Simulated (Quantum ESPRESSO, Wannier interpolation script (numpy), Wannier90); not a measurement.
# Ta: Hall response along the path from bcc to fcc, part 2 of 2

Aim: follow the Hall response of Ta as the cell is stretched from bcc to fcc at fixed volume.

Quantum ESPRESSO and Wannier90; PBE, plane waves, spinors with spin–orbit coupling; Wannier interpolation.

So far. Step 6 (Berry-phase sums): On the meshes from coarse to fine the spin Hall component z:xy at 300 K reads -120, -119 and -120 (hbar/e) S/cm. The last step changes it by under 1 %, so at the Fermi energy the sum has settled for this model. Step 7 (Self-consistent run, Quantum ESPRESSO): The run, held to time reversal, converged; its Fermi energy lies at 18.48 eV on this program's zero.

## Step 9: Interpolation on dense meshes

Level of this step: Wannier interpolation of PBE plane-wave DFT on spinors with spin-orbit coupling, PseudoDojo norm-conserving fully relativistic potentials; rigid bands, intrinsic parts (Wannier interpolation script (numpy)).

The same sums are made on Wannier90's model.

The input, berry.in:

```
seed = w
model = wannier90
reduce_mesh = true
fermi_energy = 18.48030
temperature = 300
threads = 4
electrons = 5
meshes = 36 36 36  72 72 72  108 108 108
outer_window = 10.37 58.55
frozen_window = 10.37 21.48
broadening = 0.2
```

The run is started by

```bash
$ python berry.py berry.in
```

Output:

```text
Wannier interpolation of Berry-phase quantities

 bands 38, functions 18, k-points 216 (6 6 6), neighbours 12
 states in the outer window: 34 to 36; frozen: 4 to 10
 subspace: Omega_I = 17.9118 A^2 [...]; least singular value of the projections 3.36e-02; [...]; share on the trial orbitals 0.9613
 total spread 30.7917 A^2
   n      centre (A)                     spread (A^2)
   1    0.0000    0.0000    0.0000     2.2066
   2    0.0000    0.0000    0.0000     2.2066
   3    0.0000    0.0000    0.0000     2.4384
   4    0.0000    0.0000    0.0000     2.4384
   5    0.0000    0.0000    0.0000     2.3934
   6    0.0000    0.0000    0.0000     2.3934
[...]
sums are averaged over 32 operations of the point group (16 with time reversal)
 Fermi level of the model for 5 electrons at 300 K: 18.4465 eV (-34 meV from the typed one)
 model ready after 4 s

 anomalous Hall conductivity at the Fermi level (S/cm)
   mesh            T = 0: yz          zx          xy    |  T: yz          zx          xy       seconds   points summed
   36   36   36          0.0         0.0         0.0  |         0.0         0.0         0.0       5.7     46656
   72   72   72          0.0         0.0         0.0  |         0.0         0.0         0.0       4.4     35208
  108  108  108          0.0         0.0         0.0  |         0.0         0.0         0.0      13.1    103680
 mesh 36 36 36: spin Hall z:xy x:yz y:zx    -165.8    -243.7    -286.4; orbital    3989.1    4299.9    4087.1; Nernst   0.000   0.000   0.000
 mesh 72 72 72: spin Hall z:xy x:yz y:zx    -164.8    -245.9    -288.9; orbital    3991.8    4299.5    4084.8; Nernst   0.000   0.000   0.000
 mesh 108 108 108: spin Hall z:xy x:yz y:zx    -166.0    -244.7    -287.1; orbital    3993.1    4299.7    4083.7; Nernst   0.000   0.000   0.000
 largest part removed by the averaging on the shifted mesh 36 36 36 (noise of model and mesh): ahc 0, shc 5, ohc 13

 at the Fermi level, T = 300 K: states below 5.000, density of states 1.352 /eV a cell
[...]
plasma energies xx yy zz (eV):    8.830    8.830    8.197
[...]
spin Hall conductivity ((hbar/e) S/cm); rows current, columns field
   x         0.0        0.0        0.0
             0.0        0.0     -244.7
             0.0      287.1        0.0
   y         0.0        0.0      244.7
             0.0        0.0        0.0
          -287.1        0.0        0.0
   z         0.0     -166.0        0.0
           166.0        0.0        0.0
             0.0        0.0        0.0
 orbital (atom-centred) Hall conductivity ((hbar/e) S/cm); rows current, columns field
   x         0.0        0.0        0.0
             0.0        0.0     4299.7
             0.0    -4083.7        0.0
   y         0.0        0.0    -4299.7
             0.0        0.0        0.0
          4083.7        0.0        0.0
   z         0.0     3993.1        0.0
         -3993.1        0.0        0.0
             0.0        0.0        0.0
[...]
done after 27 s
```

Run time: 27 s. Hardware: 4 threads of Arm Neoverse V2, shared host; peak memory 0.34 GiB; 1.7 min of CPU time.

Counting electrons on the dense mesh moves the Fermi energy by -34 meV from the typed one; the mesh and smearing of the self-consistent run and the miss of the model all enter. All sums of the script use the moved value.

The model follows the run's bands within 1.5 eV of the Fermi energy to 13 meV r.m.s. and 39 meV at worst, inside the 50 and 400 meV that were set as limits.

On the meshes from coarse to fine the spin Hall component z:xy at 300 K reads -166, -165 and -166 (hbar/e) S/cm. The last step changes it by under 1 %, so at the Fermi energy the sum has settled for this model.

## Step 10: The other members

The remaining members follow the same steps, on meshes that follow the cell. Their meshes and the values on the three meshes of the zone sum are listed; a run whose values don't stand shows the reason.

```
        run  SCF mesh  Wannier mesh   finest sum  spin Hall value on the three meshes
c/a = 1.118     9×9×9         6×6×6  108×108×108                     -307, -302, -303
c/a = 1.178     9×9×9         6×6×6  108×108×108                     -420, -420, -420
c/a = 1.237  10×10×10         6×6×6  108×108×108                     -571, -571, -571
c/a = 1.296  10×10×10         6×6×6  108×108×108                     -760, -765, -763
c/a = 1.355  10×10×10         6×6×6  108×108×108                     -620, -620, -620
c/a = 1.414     9×9×9         6×6×6  132×132×132                     -577, -577, -577
```

## Step 11: Trends

```
        run  spin Hall conductivity ((hbar/e) S/cm)  miss along the path near the Fermi energy, r.m.s. (eV)
c/a = 1.000                                    -120                                                  0.0177
c/a = 1.059                                    -166                                                   0.013
c/a = 1.118                                    -303                                                  0.0288
c/a = 1.178                                    -420                                                  0.0233
c/a = 1.237                                    -571                                                   0.023
c/a = 1.296                                    -763                                                  0.0178
c/a = 1.355                                    -620                                                  0.0234
c/a = 1.414                                    -577                                                  0.0215
```

The runs together, line z:xy. Table of spin Hall conductivity, z:xy by shift of the Fermi energy, zero at the neutral filling; values in (hbar/e) S/cm:

```
shift of the Fermi energy (eV)  c/a = 1.000  c/a = 1.059  c/a = 1.118  c/a = 1.178  c/a = 1.237  c/a = 1.296
                         -1.50          563          541          418          324          311          257
                         -1.35          418          395          339          277          230          176
                         -1.20         40.1         42.1           86          107          113          113
                         -1.05         -222         -163        -31.1         27.2         85.3         71.6
                         -0.90         -276         -216        -76.3         46.3         85.9           26
                         -0.75         -313         -193        -27.4         72.2         62.1        -26.4
                         -0.60         -421         -158        -39.8         37.8         13.3        -71.8
                         -0.45         -415         -335         -249        -58.7        -77.6         -140
                         -0.30         -163         -249         -506         -318         -221         -240
                         -0.15         -102        -98.7         -311         -540         -662         -400
                          0.00         -120         -166         -303         -420         -571         -763
                          0.15         -172         -247         -453         -599         -673         -749
                          0.30         -266         -351         -712         -794         -848         -974
                          0.45         -420         -579         -782         -814         -892        -1038
                          0.60         -678         -682         -667         -734         -931        -1086
                          0.75         -894         -720         -730         -873        -1109        -1241
                          0.90        -1001         -866         -899        -1080        -1230        -1233
                          1.05        -1079         -980        -1054        -1194        -1208        -1112
                          1.20        -1034        -1002        -1110        -1188        -1059         -960
                          1.35         -978         -977        -1086        -1055         -908         -804
                          1.50         -938         -946        -1002         -885         -768         -655
```

## Step 12: What came out

```json
{
 "spin Hall conductivity z:xy, c/a = 1.000": "-120 (hbar/e) S/cm",
 "spin Hall conductivity z:xy, c/a = 1.059": "-166 (hbar/e) S/cm",
 "spin Hall conductivity z:xy, c/a = 1.118": "-303 (hbar/e) S/cm",
 "spin Hall conductivity z:xy, c/a = 1.178": "-420 (hbar/e) S/cm",
 "spin Hall conductivity z:xy, c/a = 1.237": "-571 (hbar/e) S/cm",
 "spin Hall conductivity z:xy, c/a = 1.296": "-763 (hbar/e) S/cm",
 "spin Hall conductivity z:xy, c/a = 1.355": "-620 (hbar/e) S/cm",
 "spin Hall conductivity z:xy, c/a = 1.414": "-577 (hbar/e) S/cm"
}
```

**Reading.** Along the series the spin Hall conductivity reads -120, -166, -303, -420, -571, -763, -620 and -577 (hbar/e) S/cm ; its largest size is found for c/a = 1.296. The cells are built from the volumes of the elements and weren't relaxed. Only the intrinsic part is computed; wherever there are carriers, scattering adds side-jump and skew parts of either sign. The atoms were not relaxed.

[Logs and program files are shortened in this print: banners, set-up blocks, solver, clock and traceback lines can be left out without a mark of their own.]

[Logs are printed without paths, hosts, clocks, repeated set-up lines and the standing remarks that a program may print on its own settings, such as how far it seeks lower states.]

[Hosts, paths, dates, database ids (printed as entryN), source tags and the programs' standing remarks are cut or masked in the printed files.]

[Where a cell is said to come from a database of computed structures, the database is the Materials Project.]

[Lattice constants of own cells that a recipe calls measured were typed without a cited source.]

[This study's Quantum ESPRESSO runs used version 7.5.]
